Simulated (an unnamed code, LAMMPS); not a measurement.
# Hybrid functionals on Al2O3 with crystalline order left by the classical run (155 atoms), part 3 of 3

Aim: see how levels and forces of Al2O3 with crystalline order left by the classical run (155 atoms) change from semilocal to hybrid functionals, and at what cost.

unnamed code; Kohn-Sham DFT, PBE, PAW (set soft_2), plane waves.

The cell: 62 Al and 93 O. The quench rate of 20 K/ps far exceeds what a furnace or splat quench reaches. The network of bonds at the start is that of the classical potential that made the cell. Only the Γ point is sampled, in a cell whose shortest periodic width is 12 Å.

So far. Step 7 (Functional PBE0): Forces differ from the reference by 82 meV/Å r.m.s., 20 % of their size; the pressure by -6.6 GPa and the gap by +2.5 eV. It took 10 min and 16 cycles; the reference's time can't be set against it, since the two runs asked for unlike analyses. Step 8 (Functional PBEsol): Forces differ from the reference by 24 meV/Å r.m.s., 6.0 % of their size; the pressure by -4.3 GPa and the gap by -0.098 eV.

## Step 9: A run with a doubtful setting

The input is spoilt on purpose; the run shows how that looks.

This step: Kohn-Sham DFT, PBE, PAW (set soft_2), plane waves (unnamed code).

input.yaml

```yaml
crystal:
  lattice:
    - [11.6041, 0.0, 0.0]
    - [0.0, 11.6041, 0.0]
    - [0.0, 0.0, 11.6041]
  atoms:
    [... the 155 atom lines of step 3 ...]
kpoints:
  mp_grid: { grid: [1, 1, 1] }
hamiltonian:
  xc: pbe
scf:
  occupations: { method: fixed }
  max_iter: 60
output:
  forces: true
magnetization:
  spin_polarized: true
  initial_magnetization: 1
```

Run with:

```bash
$ dft run input.yaml --threads 4 --pin off --max-ram 8192MiB --backend cpu --events-out ev --progress --plain --runs-dir out
```

Numbers of over 12 decimals in the logs are rounded to 6 here.

What it wrote:

```text
Error: inconsistent input (scf.occupations.method, magnetization): a σ = 0 step fill (method: fixed, or a smearing width below the step floor) with no hard lock on the total moment puts the same N_el/2 bands in each spin channel, which gives a total moment of zero, but the starting moments sum to +1.0000 μB; [...]
```

Wall time 0.05 s (4 threads of Arm Neoverse V1, shared host); peak memory 0.069 GiB.

The run ended with an error.

The program's message: “Error: inconsistent input (scf.occupations.method, magnetization): a σ = 0 step fill (method: fixed, or a smearing width below the step floor) with no hard lock on the total moment puts the same N_el/ …”

The fault in the input: an impossible spin (magnetization.initial_magnetization = 1 and magnetization.spin_polarized = true). The fix is to take out magnetization.initial_magnetization and take out magnetization.spin_polarized.

## Step 10: Another setting: hamiltonian.xc = "lda"

LDA has no gradient correction and tends to overbind. Changed here: hamiltonian.xc = "lda".

This step: Kohn-Sham DFT, LDA, PAW (set soft_2), plane waves (unnamed code).

input.yaml, the sections that differ from step 9:

```yaml
hamiltonian:
  xc: lda
scf:
  occupations: { method: fixed }
output:
  forces: true
  stress: true
  populations: true
  dos:
    method: { smearing: { sigma: 0.08 } }
    de: 0.1
    projected: { site_lists: { Al: [Al], O: [O] } }
  eigenvalues: true
# crystal, kpoints: as in step 9
# magnetization: removed
```

What it wrote:

```text
[...]
Crystal: 155 atoms, lattice volume = 1562.552 Å³
Basis set: ecut = 420 eV, 30647 PW (Γ)
Bands: 527, of which v1, the nominal top of the filled ones, is band 372 counted from 1 (371 counted from 0)
Symmetry: 1 space group operations
[...]
k-points: 1
[...]
SCF iter   1: F=—  HF=-83666.523048 eV  |F-HF|=—  |Δ(HF+E_count)|=         —  Δρ=1.56e-2  dr2=3.51e0  ethr=1.77e-3  ⟨swp⟩=5.0  Hψ=1910  notcnv=0  defer=152
[...]
SCF iter   8: F=—  HF=-83665.446235 eV  |F-HF|=—  |Δ(HF+E_count)|=   5.40e-7  Δρ=3.21e-6  dr2=1.89e-7  ethr=3.66e-10  ⟨swp⟩=2.0  Hψ=669  notcnv=0  defer=148
SCF iter   9: F=-83665.446235 eV  HF=-83665.446235 eV  |F-HF|=7.99e-8  |Δ(HF+E_count)|=   1.99e-9  Δρ=2.80e-6  dr2=9.19e-8  ethr=1.34e-11  ⟨swp⟩=17.0  Hψ=3270  notcnv=0
SCF 1 converged in 9 iterations: F = -83665.446235 eV  dr2 = 9.19e-8
[...]
SCF converged after 9 iterations
Free energy (F): -83665.446235 eV
[...]
Internal energy: -83665.446235 eV  (E = F + TS)
E sigma→0 (E₀):  -83665.446235 eV
Fermi energy:    6.111180 eV
[...]
Σ components = -83665.446235   (vs F -83665.446235, Δ=0.00e0)
--- Forces (eV/Å), atoms counted from 1 ---
  atom   1  Al    -0.51137808     0.20234213     0.03206213
  atom   2  Al    -0.34618717     0.18409146     0.22453232
  atom   3  Al    -0.15195666    -0.17103619    -0.11685416
  atom   4  Al    -0.08450417     0.03458740    -0.32478082
[...]
atom 155  O      0.25051212     0.10464556     0.66775034
  max |Σ_I F_I| component: 2.58e-4 eV/Å
--- Stress (GPa, compression-positive) ---
       -4.846751      -0.529272       1.969994
       -0.529272      -8.854665      -2.048179
        1.969994      -2.048179     -10.914972
  P = ⅓ Tr σ = -8.2055 GPa (-82.055 kbar)
--- Band table (eV) ---
[...]
--- Löwdin populations: 155 sites ---
  site symbol       q [e]
     0     Al      1.6847
     1     Al      1.7361
     2     Al      1.6812
[...]
154      O      6.8143
  spilling = 0.008418 (of n_electrons = 744.000000)
```

The job ended after 37 s (4 threads; peak memory 2.1 GiB; 2.4 min of CPU time).

Forces differ from the reference by 84 meV/Å r.m.s., 21 % of their size; the pressure by -9.9 GPa and the gap by -0.084 eV.

## Step 11: What each setting buys

Each row is set against the plane-wave reference (Kohn-Sham DFT, PBE, PAW (set soft_2), plane waves; r.m.s. force component 0.407 eV/Å). Times are for 4 threads of Arm Neoverse V1, shared host. The reference's time includes grids, which some other runs skip.

| run | Δ force, r.m.s. (meV/Å) | share of r.m.s. force (%) | Δ pressure (GPa) | Δ gap (eV) | cycles | time | host memory (GiB) |
| --- | --- | --- | --- | --- | --- | --- | --- |
| reference | - | - | - | - | 9 | 45 s | 2.3 |
| functional HSE06 | 82.5 | 20.3 | -6.51 | 1.73 | 15 | 10 min | 6.5 |
| functional r2SCAN (500 eV) | 63.6 | 15.6 | -6.02 | 0.735 | 9 | 85 s | 4.7 |
| functional LDA | 84.3 | 20.7 | -9.86 | -0.0836 | 9 | 37 s | 2.1 |
| functional PBE0 | 82.4 | 20.2 | -6.59 | 2.48 | 16 | 10 min | 6.5 |
| functional PBEsol | 24.3 | 5.98 | -4.26 | -0.0984 | 9 | 38 s | 2.3 |
| hamiltonian.xc = "lda" | 84.3 | 20.7 | -9.86 | -0.0836 | 9 | 37 s | 2.1 |

## Step 12: The reference in detail

The comparisons rest on this run, so its electronic structure is set out here.

Neighbours are counted within 2.27 Å (O-Al).

Length of the force by element and coordination:

| element | coordination | atoms | mean length of the force (eV/Å) | spread | least | most |
| --- | --- | --- | --- | --- | --- | --- |
| Al | all | 62 | 0.507 | 0.210 | 0.161 | 1.22 |
| Al | 4 | 37 | 0.499 | 0.199 | 0.161 | 1.02 |
| Al | 5 | 21 | 0.519 | 0.231 | 0.265 | 1.22 |
| Al | 6 | 4 | 0.519 | 0.192 | 0.297 | 0.803 |
| O | all | 93 | 0.733 | 0.303 | 0.0715 | 1.61 |
| O | 2 | 9 | 0.986 | 0.277 | 0.429 | 1.32 |
| O | 3 | 77 | 0.686 | 0.275 | 0.0715 | 1.29 |
| O | 4 | 7 | 0.914 | 0.382 | 0.396 | 1.61 |

Löwdin charges by element and coordination (they lack the spilled electrons, 0.039 e an atom on average):

| element | coordination | atoms | mean charge (e) | spread | least | most |
| --- | --- | --- | --- | --- | --- | --- |
| Al | all | 62 | 1.34 | 0.0323 | 1.26 | 1.40 |
| Al | 4 | 37 | 1.36 | 0.0174 | 1.33 | 1.40 |
| Al | 5 | 21 | 1.31 | 0.0229 | 1.27 | 1.36 |
| Al | 6 | 4 | 1.28 | 0.012 | 1.26 | 1.29 |
| O | all | 93 | -0.825 | 0.0159 | -0.866 | -0.792 |
| O | 2 | 9 | -0.848 | 0.0117 | -0.866 | -0.833 |
| O | 3 | 77 | -0.825 | 0.0136 | -0.855 | -0.792 |
| O | 4 | 7 | -0.805 | 0.0076 | -0.820 | -0.797 |

States in the cell by windows of 1 eV, zero at the Fermi level; the larger projections on atomic orbitals stand beside the total:

| from (eV) | to (eV) | total | O p | Al p | O s |
| --- | --- | --- | --- | --- | --- |
| -18 | -17 | 87.2 | 0.3 | 14.6 | 69.2 |
| -17 | -16 | 35.0 | 0.2 | 4.6 | 29.3 |
| -16 | -15 | 1.6 | 0.0 | 0.2 | 1.4 |
| -15 | -8 | 0.0 | 0.0 | 0.0 | 0.0 |
| -8 | -7 | 3.7 | 2.7 | 0.2 | 0.0 |
| -7 | -6 | 56.4 | 42.1 | 4.0 | 1.1 |
| -6 | -5 | 70.9 | 54.1 | 9.2 | 1.8 |
| -5 | -4 | 80.0 | 64.5 | 10.7 | 1.8 |
| -4 | -3 | 95.8 | 83.1 | 8.9 | 1.4 |
| -3 | -2 | 100.8 | 92.6 | 5.1 | 1.0 |
| -2 | -1 | 99.6 | 94.8 | 2.5 | 0.6 |
| -1 | 0 | 49.2 | 47.5 | 0.8 | 0.2 |
| 0 | 1 | 1.6 | 1.5 | 0.0 | 0.0 |
| 1 | 3 | 0.0 | 0.0 | 0.0 | 0.0 |
| 3 | 4 | 2.0 | 0.0 | 0.1 | 0.7 |
| 4 | 5 | 0.0 | 0.0 | 0.0 | 0.0 |

The curve was stored every 0.10 eV, coarse against its broadening of 0.08 eV, so these counts are rough.

With fixed occupations the program's Fermi level is the highest filled level; weight inside the gap is the broadening of levels at its edges.

Between -20 and -18 eV lie 62 more states.

The levels nearest the highest filled one (over half full), pooled over k-points and spins:

| level less the highest filled one (eV) | occupation |
| --- | --- |
| -0.451 | 2 |
| -0.366 | 2 |
| -0.320 | 2 |
| -0.229 | 2 |
| -0.198 | 2 |
| 0 | 2 |
| 3.58 | 0 |
| 5.19 | 0 |
| 5.35 | 0 |
| 5.45 | 0 |
| 5.56 | 0 |
| 5.69 | 0 |

Electrostatic potential energy in the ac plane at fractional y = 0.225, with atoms of Al and O within 0.2 Å of it. With pseudopotentials it is smooth inside the atoms' cores, unlike the true potential.

Values in eV, 13 rows by 16 columns, each cell a mean:
```
 -3  -4   4  -8   2   7   2  -5  -6   3   0  -4  -2   9  11   8
 -5  -6  -1 -24  -3  10   3  -5  -5   4   6  10  10   3  10   8
  8   7  10  11  11  11   7   4   6  11  12  12   7  -5   4   9
  5   3   6   3  10  11   2  -5  -3   8  11  11  -2  -6  -6   6
  1  -7  -5 -26  -2  11  -1  -3  -5 -14 -12  11   6  -2   3   7
  7   5   8   9  12  11   8   4   7   5   1   7  10   8   8   8
  9  11  12  12  10   1  -3   4  10   5  -4   2  10   7  -2  -1
  9  11  10  -2  -8  -6  -2  -4  10  10  -8 -17   8   7  -1   1
 11   9   7 -13 -17   3   0   6  11  12   0 -13   0   7   9  11
 12   8  -2   0   9  11   7   0   2  10   8  -5  -2  -3  10  12
 10  10   5  -5   1  11  -1  -3  -5  -6 -17  -3  -4  -1   7   9
 10  12  10 -19 -15  10   6  -3  -1   0 -13  -1   1 -25 -10   8
  9  10  10   6   4   8   9   5   6   9  -2  -2  -6   2   7   9
```
Columns run along a (11.6 Å; values clipped at the 3rd and 97th percentile), rows up along c (11.6 Å). Atoms in or near the plane, at fractional coordinates: Al at (0.72, 0.02), Al at (0.49, 0.92), Al at (0.48, 0.18), Al at (0.48, 0.67), Al at (0.39, 0.42), Al at (0.76, 0.25), O at (0.22, 0.90), O at (0.69, 0.38), O at (0.22, 0.65), O at (0.24, 0.12), O at (0.25, 0.36).

Valence density in the ac plane at fractional y = 0.225, with atoms of Al and O within 0.2 Å of it. It is the smooth field of the valence electrons, not physical close to the nuclei.

Ten steps, logarithmic in the rise over the least value, from '0' (0.0 e/Å³) to '9' (6.2 e/Å³), each cell a mean:
```
332223454321123322234442111110012
332236898521121111356653222221112
222246998531123212356642124553212
111135776421245432233321135765311
111112332111355532100000135664211
221111221101245432100000023333222
543223554311123222233321011111234
653236898521111112467742112222346
543246898521122113589863123443334
222234665311234323467652124554222
111112222111344322234431123443211
222110000001344321112222111222222
221100112211222222112344321112333
210002356542101222223678642112332
100013689863112222124799852123321
000013699863223332113688742234431
000012466532123443111345422345431
111112233210123332112222101233321
232222333210112222245553211222212
332223577531111002468975324554322
222124799852112112479985335887532
111014799742123332346764346898531
111112455421124432123332135676421
222111233211134432112220012332111
```
Columns run along a (11.6 Å), rows up along c (11.6 Å). Atoms in or near the plane, at fractional coordinates: Al at (0.72, 0.02), Al at (0.49, 0.92), Al at (0.48, 0.18), Al at (0.48, 0.67), Al at (0.39, 0.42), Al at (0.76, 0.25), O at (0.22, 0.90), O at (0.69, 0.38), O at (0.22, 0.65), O at (0.24, 0.12), O at (0.25, 0.36).

Forces differ by site in this geometry: O atoms with 2 neighbours bear 0.99 eV/Å on average, against 0.69 eV/Å for those with 3. Mean Löwdin charges: Al +1.34, O -0.83 e (they miss 0.82 % of the electrons, so they add up to more than the cell's charge).

## Step 13: Local order

These statistics describe the geometry on which the runs were made.

Density 3.36 g/cm³, 10.08 Å³ an atom.

g(r), total and by pair (bins of 0.1 Å):

| r (Å) | total | O-O | O-Al | Al-Al |
| --- | --- | --- | --- | --- |
| 1.55 | 0.00 | 0.00 | 0.00 | 0.00 |
| 1.65 | 0.07 | 0.00 | 0.15 | 0.00 |
| 1.75 | 3.45 | 0.00 | 7.19 | 0.00 |
| 1.85 | 3.37 | 0.00 | 7.02 | 0.00 |
| 1.95 | 1.00 | 0.00 | 2.07 | 0.00 |
| 2.05 | 0.32 | 0.00 | 0.67 | 0.00 |
| 2.15 | 0.20 | 0.00 | 0.42 | 0.00 |
| 2.25 | 0.08 | 0.00 | 0.17 | 0.00 |
| 2.35 | 0.21 | 0.05 | 0.39 | 0.00 |
| 2.45 | 0.17 | 0.24 | 0.18 | 0.00 |
| 2.55 | 0.60 | 1.41 | 0.20 | 0.00 |
| 2.65 | 0.97 | 2.11 | 0.37 | 0.18 |
| 2.75 | 1.79 | 4.36 | 0.29 | 0.51 |
| 2.85 | 1.73 | 3.62 | 0.34 | 1.67 |
| 2.95 | 1.69 | 2.58 | 0.49 | 3.24 |
| 3.05 | 1.30 | 1.74 | 0.35 | 3.20 |
| 3.15 | 1.24 | 1.25 | 0.65 | 2.99 |
| 3.25 | 1.09 | 0.93 | 0.84 | 2.21 |
| 3.35 | 1.12 | 0.79 | 1.08 | 2.02 |
| 3.45 | 1.12 | 0.75 | 1.26 | 1.52 |
| 3.55 | 0.89 | 0.41 | 1.22 | 0.98 |
| 3.65 | 1.03 | 0.73 | 1.38 | 0.68 |
| 3.75 | 0.80 | 0.35 | 1.24 | 0.46 |
| 3.85 | 0.80 | 0.19 | 1.37 | 0.44 |
| 3.95 | 0.79 | 0.22 | 1.29 | 0.58 |
| 4.05 | 0.70 | 0.30 | 1.04 | 0.59 |
| 4.15 | 0.96 | 0.38 | 1.54 | 0.53 |
| 4.25 | 0.94 | 0.40 | 1.41 | 0.72 |
| 4.35 | 0.98 | 0.48 | 1.38 | 0.89 |
| 4.45 | 1.08 | 1.02 | 1.31 | 0.56 |
| 4.55 | 1.19 | 1.22 | 1.19 | 1.16 |
| 4.65 | 1.00 | 1.18 | 0.94 | 0.75 |
| 4.75 | 0.99 | 1.35 | 0.80 | 0.75 |
| 4.85 | 1.08 | 1.41 | 0.96 | 0.66 |
| 4.95 | 0.91 | 1.24 | 0.59 | 1.11 |
| 5.05 | 0.97 | 1.28 | 0.75 | 0.94 |
| 5.15 | 0.93 | 1.38 | 0.64 | 0.78 |
| 5.25 | 0.95 | 1.30 | 0.65 | 1.10 |
| 5.35 | 1.02 | 1.51 | 0.69 | 0.93 |
| 5.45 | 1.04 | 1.48 | 0.60 | 1.39 |
| 5.55 | 1.20 | 1.81 | 0.75 | 1.20 |
| 5.65 | 1.10 | 1.47 | 0.77 | 1.28 |
| 5.75 | 1.10 | 1.07 | 1.00 | 1.47 |

Bonds by pair of elements; cutoffs follow the first minimum of g(r), held within bounds set by covalent radii, and pairs that aren't listed don't count as bonded:

| pair A-B | cutoff (Å) | bonds | mean length (Å) | spread (Å) | shortest (Å) | B about A | A about B |
| --- | --- | --- | --- | --- | --- | --- | --- |
| O-Al | 2.27 | 277 | 1.85 | 0.104 | 1.69 | 2.98 | 4.47 |

How many atoms have how many bonded neighbours:

| element | mean | 2 | 3 | 4 | 5 | 6 |
| --- | --- | --- | --- | --- | --- | --- |
| Al | 4.47 | 0 | 0 | 37 | 21 | 4 |
| O | 2.98 | 9 | 77 | 7 | 0 | 0 |

Oxygen atoms by the number of network formers (Si, P, Ge, B, Al, As, Ga) bound to them:

| network formers bound to O | O atoms | per cent |
| --- | --- | --- |
| 0 | 0 | 0 |
| 1 | 0 | 0 |
| 2 | 9 | 9.7 |
| 3 | 77 | 82.8 |
| 4 | 7 | 7.5 |

Network units: each former by its oxygen neighbours and how many of them bridge to another former:

| former | O neighbours | bridging O | atoms |
| --- | --- | --- | --- |
| Al | 4 | 4 | 37 |
| Al | 5 | 5 | 21 |
| Al | 6 | 6 | 4 |

Rings of the network by King's shortest-path rule, up to 12 atoms, one path for each pair of neighbours; H, halogens, alkali and alkaline-earth atoms are left out, and the last column divides by all other atoms, bonded or not:

| ring size (atoms) | rings | per network atom |
| --- | --- | --- |
| 4 | 26 | 0.168 |
| 6 | 95 | 0.613 |
| 8 | 132 | 0.852 |
| 10 | 25 | 0.161 |
| 12 | 2 | 0.013 |

First main peaks of g(r), for some of the pairs, lie near 2.8 Å (O-O) and 1.8 Å (O-Al). Counting bonds as in the table, 60 % of Al atoms have 4 and 83 % of O atoms have 3 bonded neighbours. 10 % of the oxygens bridge two formers (Al) and 0 % are non-bridging; 83 % join three; 8 % join four. The commonest Al unit has 4 oxygens, 4 of them shared with other formers (37 of 62 atoms). Rings of 8 atoms are the most common (47 % of those counted); sizes run from 4 to 12, where the search stops.

The surroundings of O73, which has 4 bonded neighbours where the commonest count for O is 3, nearest first, numbered as they follow in the input and with coordinates relative to it.

| atom | x | y | z | distance (Å) | bonds | Löwdin charge (e) | Fx | Fy | Fz (eV/Å) |
| --- | --- | --- | --- | --- | --- | --- | --- | --- | --- |
| O73 | 0.00 | 0.00 | 0.00 | 0.00 | 4 | -0.80 | 0.48 | -0.01 | 0.43 |
| Al2 | -1.49 | 0.23 | -1.02 | 1.83 | 5 | 1.30 | -0.31 | 0.19 | 0.16 |
| Al11 | 1.32 | -1.12 | 0.83 | 1.92 | 5 | 1.32 | 0.24 | 0.52 | 0.02 |
| Al59 | 0.92 | 1.67 | -0.33 | 1.93 | 5 | 1.31 | 0.09 | 0.18 | 0.18 |
| Al52 | -1.06 | 0.16 | 1.67 | 1.98 | 6 | 1.29 | -0.30 | 0.28 | -0.40 |
| O111 | -0.79 | 2.12 | -1.06 | 2.50 | 3 | -0.81 | 0.01 | -0.48 | 0.53 |
| O145 | 0.47 | -0.57 | 2.39 | 2.51 | 3 | -0.84 | 0.01 | -0.17 | -1.11 |
| O89 | -2.53 | 0.46 | 0.53 | 2.62 | 3 | -0.82 | 0.69 | 0.08 | -0.01 |
| O119 | 2.10 | 1.30 | 0.99 | 2.66 | 2 | -0.84 | -0.22 | 0.17 | 0.32 |
| O126 | -1.81 | -1.59 | -1.26 | 2.72 | 3 | -0.83 | 0.03 | 0.43 | -0.15 |
| O84 | 2.42 | -1.15 | -0.75 | 2.78 | 3 | -0.83 | -0.65 | -0.70 | 0.77 |
| O103 | -0.78 | 2.08 | 1.75 | 2.83 | 3 | -0.82 | -0.03 | -0.63 | -0.66 |
| O123 | 0.58 | -2.79 | 0.69 | 2.93 | 3 | -0.82 | 0.12 | -0.02 | 0.05 |
| O69 | 1.92 | 1.35 | -1.89 | 3.01 | 3 | -0.83 | -0.53 | -0.01 | -0.07 |
| O155 | -0.19 | -0.36 | -3.07 | 3.10 | 2 | -0.84 | 0.37 | 0.21 | 0.84 |
| O134 | -1.80 | -1.98 | 1.63 | 3.13 | 4 | -0.80 | 1.03 | 0.26 | 0.58 |

The column of bonds counts only the pairs O-Al within 2.27 Å; other neighbours, such as metal atoms beside each other in a compound, aren't counted, and periodic images can show an atom twice.

## Step 14: Summary of results

* free energy per atom: -556.8200 eV/atom
* pressure: 1.652 GPa
* r.m.s. force component: 0.4072 eV/Å
* gap (highest filled to lowest empty level): 3.58 eV
* wall time of the 7 DFT runs: 25 min

In words: In order of size, the gap is 3.48 eV (PBEsol), 3.50 eV (LDA), 3.58 eV (PBE), 4.32 eV (r2SCAN), 5.31 eV (HSE06) and 6.06 eV (PBE0). Among the changes of functional, dispersion, potentials or spin set against this reference that can be judged, functional LDA moves the forces most, by 84 meV/Å r.m.s. (21 %). Left aside here: hamiltonian.xc = "lda" (84 meV/Å). The gap changes by +1.73 eV with HSE06.

The highest filled and lowest empty levels differ by 3.58 eV (at Γ alone); a semilocal functional tends to put such gaps too low. In a disordered cell it changes from sample to sample, and tail or defect levels can set it. Forces differ by site in this geometry: O atoms with 2 neighbours bear 0.99 eV/Å on average, against 0.69 eV/Å for those with 3. Counting bonds as in the table, 60 % of Al atoms have 4 and 83 % of O atoms have 3 bonded neighbours. 10 % of the oxygens bridge two formers (Al) and 0 % are non-bridging; 83 % join three; 8 % join four.

**Limits.** The geometry was minimised with a classical potential after classical dynamics and isn't relaxed at this level: its force components are 0.41 eV/Å r.m.s. The stress is far from hydrostatic: its diagonal is 5.2, 0.8, -1.0 GPa, compression counted positive. The pressure of 1.7 GPa belongs to a cell and atoms that aren't relaxed at this level.

Calculation beside experiment:

| quantity | measured | this cell | difference | method of the measurement |
| --- | --- | --- | --- | --- |
| number of O about Al | 4.73 | 4.47 | -5.5 % | 27Al MAS NMR |

The cell differs from the measured neighbour counts by up to 5.5 %. The network comes from the model that made the cell; DFT did not move the atoms, so distances and counts test that model. Our coordination numbers hang on a cutoff, and experiments count neighbours in their own ways.

[Logs are printed without paths, hosts, clocks, repeated set-up lines and the standing remarks that a program may print on its own settings, such as how far it seeks lower states.]

[Hosts, paths, dates, database ids (printed as entryN), source tags and the programs' standing remarks are cut or masked in the printed files.]
